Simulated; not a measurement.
# Band gap of HfS2/HfS2 (1T bilayer) from density functionals to GW

Wanted: a ladder of band gaps for HfS2/HfS2 (1T bilayer), cheapest first.

Calculated with an electronic-structure code; density functionals, hybrids and G0W0, plane waves, PAW.

Report form: the programs' logs are mostly left out.

## Step 1: Starting point

The cell holds 6 atoms: 2 Hf and 4 S. Cell: a = 3.564 Å, b = 3.564 Å, c = 40.200 Å, α = 90.0°, β = 90.0°, γ = 120.0°. Regions: layer 1 (HfS2), 3 atoms (1 Hf and 2 S); layer 2 (HfS2), 3 atoms (1 Hf and 2 S). Vacuum lies along c.

The structure was relaxed with PBEsol-D3(BJ). At the settings of the band run the largest force is still 0.08 eV/Å. The runs that relaxed it are not among those shown. Spin-orbit coupling is left out unless a step names it. The Coulomb interaction is cut off across the vacuum.

## Step 2: PBEsol on the 6×6×1 mesh

Levels along a band path, at the cheap level, show where the edges lie and whether the meshes to come will hold them.

This step: DFT, PBEsol, plane waves, PAW; PAW set soft_1.

The input, input.yaml:

```yaml
crystal:
  lattice:
    - [3.5640158242, 0.0, 0.0]
    - [-1.7820079121, 3.0865282433, 0.0]
    - [0.0, 0.0, 40.2]
  atoms:
    - { symbol: Hf, position: [0.0, 0.0, 0.4303632353] }
    - { symbol: S, position: [0.3333333333, 0.6666666667, 0.4665628858] }
    - { symbol: S, position: [0.6666666667, 0.3333333333, 0.3941438441] }
    - { symbol: Hf, position: [0.0, 0.0, 0.5696367647] }
    - { symbol: S, position: [0.3333333333, 0.6666666667, 0.6058561559] }
    - { symbol: S, position: [0.6666666667, 0.3333333333, 0.5334371142] }
  periodic: [true, true, false]
kpoints:
  mp_grid: { grid: [6, 6, 1] }
  band_path:
    path:
      - [0, 0, 0]
      - [0.5, 0, 0]
      - [0.3333333333333, 0.3333333333333, 0]
      - [0, 0, 0]
    npoints: 10
hamiltonian:
  xc: pbesol
  pseudopotentials: { kind: paw, paw: { folder: soft_1 }, xc_functional: pbe }
scf:
  occupations: { method: fermi_dirac, width: 0.02 }
  n_extra_bands: 6
output:
  eigenvalues: true
  forces: true
  stress: true
  write_density: true
  write_potential: true
  elf: true
  volumetric_format: npy
```

Started as:

```sh
$ dft run input.yaml --threads 8 --pin off --max-ram 17510MiB --backend cpu --events-out ev --progress --plain --runs-dir out
```

Elapsed: 4.7 s, on 8 threads of Arm Neoverse V1, shared host; peak memory 1.2 GiB; 34 s of CPU time.

Numbers from this step:

```
filled bands                    : 38
gap                             : 0.8998 eV
valence top at                  : Γ
conduction bottom at            : M
least direct gap                : 1.878 eV
cell height                     : 40.2 Å
thickness between outer atoms   : 8.511 Å
ionisation potential (top face) : 6.196 eV
electron affinity (top face)    : 5.296 eV
```

The gap is indirect, with the least direct gap 0.98 eV higher.

## Step 3: PBEsol+SOC on the 6×6×1 mesh

The many-body steps leave out spin-orbit coupling, so its effect is taken from a two-component run, with twice the bands.

This step: DFT, PBEsol with spin-orbit coupling, plane waves, PAW; PAW set soft_1.

input.yaml: that of step 2 with these lines changed.

```diff
@@ -17,13 +17,16 @@
     path:
-      - [0, 0, 0]
-      - [0.5, 0, 0]
-      - [0.3333333333333, 0.3333333333333, 0]
-      - [0, 0, 0]
-    npoints: 10
+      - [0.0, 0.0, 0.0]
+      - [0.5, 0.0, 0.0]
+      - [0.3333333333, 0.3333333333, 0.0]
+      - [0.3, 0.0, 0.0]
+    npoints: 1
 hamiltonian:
   xc: pbesol
-  pseudopotentials: { kind: paw, paw: { folder: soft_1 }, xc_functional: pbe }
+  pseudopotentials: { kind: paw_fr, paw: { folder: soft_1 }, xc_functional: pbe }
 scf:
   occupations: { method: fermi_dirac, width: 0.02 }
-  n_extra_bands: 6
+  n_extra_bands: 12
+magnetization:
+  noncollinear: true
+  spin_orbit: true
 output:
@@ -32,5 +35 @@
   stress: true
-  write_density: true
-  write_potential: true
-  elf: true
-  volumetric_format: npy
```

Wall time 26 s (8 threads); peak memory 3.1 GiB.

This step gave:

| Item | Value |
| --- | --- |
| gap | 0.8362 eV |
| valence top at | Γ |
| conduction bottom at | M |
| least direct gap | 1.798 eV |
| cell height | 40.2 Å |
| thickness between outer atoms | 8.511 Å |
| ionisation potential (top face) | 6.126 eV |
| electron affinity (top face) | 5.289 eV |

The gap stands −0.06 eV against PBEsol.

## Step 4: HSE06 on the 6×6×1 mesh

HSE06 mixes in a quarter of exact exchange at short range. Exchange couples all pairs of k points, which makes a full band path dear, so levels are read on the mesh and at chosen points.

This step: DFT, HSE06, plane waves, PAW; PAW set soft_1.

input.yaml: that of step 3 with these lines changed.

```diff
@@ -23,13 +23,8 @@
 hamiltonian:
-  xc: pbesol
-  pseudopotentials: { kind: paw_fr, paw: { folder: soft_1 }, xc_functional: pbe }
+  xc: hse06
+  pseudopotentials: { kind: paw, paw: { folder: soft_1 } }
 scf:
-  occupations: { method: fermi_dirac, width: 0.02 }
-  n_extra_bands: 12
-magnetization:
-  noncollinear: true
-  spin_orbit: true
+  occupations: { method: fixed }
+  n_extra_bands: 6
 output:
   eigenvalues: true
-  forces: true
-  stress: true
```

Run time: 91 s. Hardware: 8 threads; peak memory 7 GiB; 11 min of CPU time.

Numbers from this step:

| Property | Result |
| --- | --- |
| gap | 1.807 eV |
| valence top at | Γ |
| conduction bottom at | M |
| least direct gap | 2.880 eV |
| ionisation potential (top face) | 6.839 eV |
| electron affinity (top face) | 5.032 eV |

The gap stands +0.91 eV against PBEsol.

## Step 5: G0W0@PBEsol, 6×6×1 mesh, 652 empty bands, screening to 75 eV, PAW set soft_1 files

G0W0 replaces the xc potential by the self-energy, built once from these orbitals. Only a window of levels is corrected, while the sums run over the empty bands that the input names. This step takes PAW set soft_1 files.

This step: G0W0 on PBEsol, plane waves, PAW; PAW set soft_1.

input.yaml: that of step 4 with these lines changed.

```diff
@@ -15,16 +15,13 @@
   mp_grid: { grid: [6, 6, 1] }
-  band_path:
-    path:
-      - [0.0, 0.0, 0.0]
-      - [0.5, 0.0, 0.0]
-      - [0.3333333333, 0.3333333333, 0.0]
-      - [0.3, 0.0, 0.0]
-    npoints: 1
 hamiltonian:
-  xc: hse06
-  pseudopotentials: { kind: paw, paw: { folder: soft_1 } }
+  xc: pbesol
+  pseudopotentials: { kind: paw, paw: { folder: soft_1 }, xc_functional: pbe }
 scf:
   occupations: { method: fixed }
-  n_extra_bands: 6
-output:
-  eigenvalues: true
+  convergence: { dr2_threshold: 1.0e-10 }
+gw:
+  n_empty_bands: 652
+  ecut_chi: 75.0
+  qp_bands: [v2, c2]
+  qp_kpoints: band_edges
+  screening: { model: contour_deformation }
```

Elapsed: 5.1 min, on 8 threads; peak memory 8.6 GiB; 39 min of CPU time.

This step gave:

```
bands summed                                 : 690
plane waves in the screening matrix          : 711
G0W0 gap on the mesh                         : 1.886 eV
k of the valence top                         : 0, 0, 0
k of the conduction bottom                   : 0, -0.5, 0
starting gap on the mesh                     : 0.8998 eV
least direct G0W0 gap on the computed points : 2.953 eV
```

The gap on the mesh goes from 0.90 eV to 1.89 eV, a correction of +0.99 eV. Between the two edge states, bare exchange in place of the xc potential would open the gap by 6.52 eV, and correlation takes back 5.53 eV.

## Step 6: The ladder

Times are wall times on 8 threads of Arm Neoverse V1, shared host, good to a factor of about two. G0W0 rows are gaps on the mesh, lowered by the amount that the mesh misses the start's edges, a rough step that assumes the same correction there, and left as they are where G0W0 moved an edge. Each GW time includes its own self-consistent start, and the row with a band path holds that path's cost.

```
      level   mesh  empty bands, cutoff  gap (eV)  least direct gap (eV)     time
     PBEsol  6×6×1                    -      0.90                   1.88    4.7 s
 PBEsol+SOC  6×6×1                    -      0.84                   1.80     26 s
      HSE06  6×6×1                    -      1.81                   2.88     91 s
G0W0@PBEsol  6×6×1           652, 75 eV      1.89                      -  5.1 min
```

## Step 7: Summary of results

- PBEsol: 0.90 eV
- PBEsol+SOC: 0.84 eV
- HSE06: 1.81 eV
- G0W0@PBEsol: 1.89 eV (690 bands)
- how G0W0 is read: gap on the mesh, lowered by the amount that the mesh misses the start's edges, a rough step that assumes the same correction there
- known limits: not at the basis limit; coarse mesh for a sheet; no spin-orbit coupling

In words: The lowest rung within 0.25 eV of G0W0@PBEsol is HSE06 (1.81 eV). Of the functionals, HSE06 lies nearest G0W0@PBEsol (−0.08 eV), at 0.30 times its time. Spin-orbit coupling changes the PBEsol gap by −0.06 eV; only rows marked SOC hold it. Bands and cutoff are finite, so the gap is not at the basis limit. The miss can reach some tenths of an eV and take either sign; the mesh is an error of its own. The mesh in the plane is coarse for a sheet; gap and any exciton binding can still move on denser ones.

[Paths, hosts, dates, memory and timing lines, banners, echoed tables and standing remarks are left out of the program output.]

[Logs are printed without paths, hosts, clocks, repeated set-up lines and the standing remarks that a program may print on its own settings, such as how far it seeks lower states.]

[Runs of the session that timed out or met a known fault of the program may be left out.]

[Cells called generated may have been cut or substituted from an entry of the Crystallography Open Database or the Materials Project.]

[Hosts, paths, dates, database ids (printed as entryN), source tags and the programs' standing remarks are cut or masked in the printed files.]
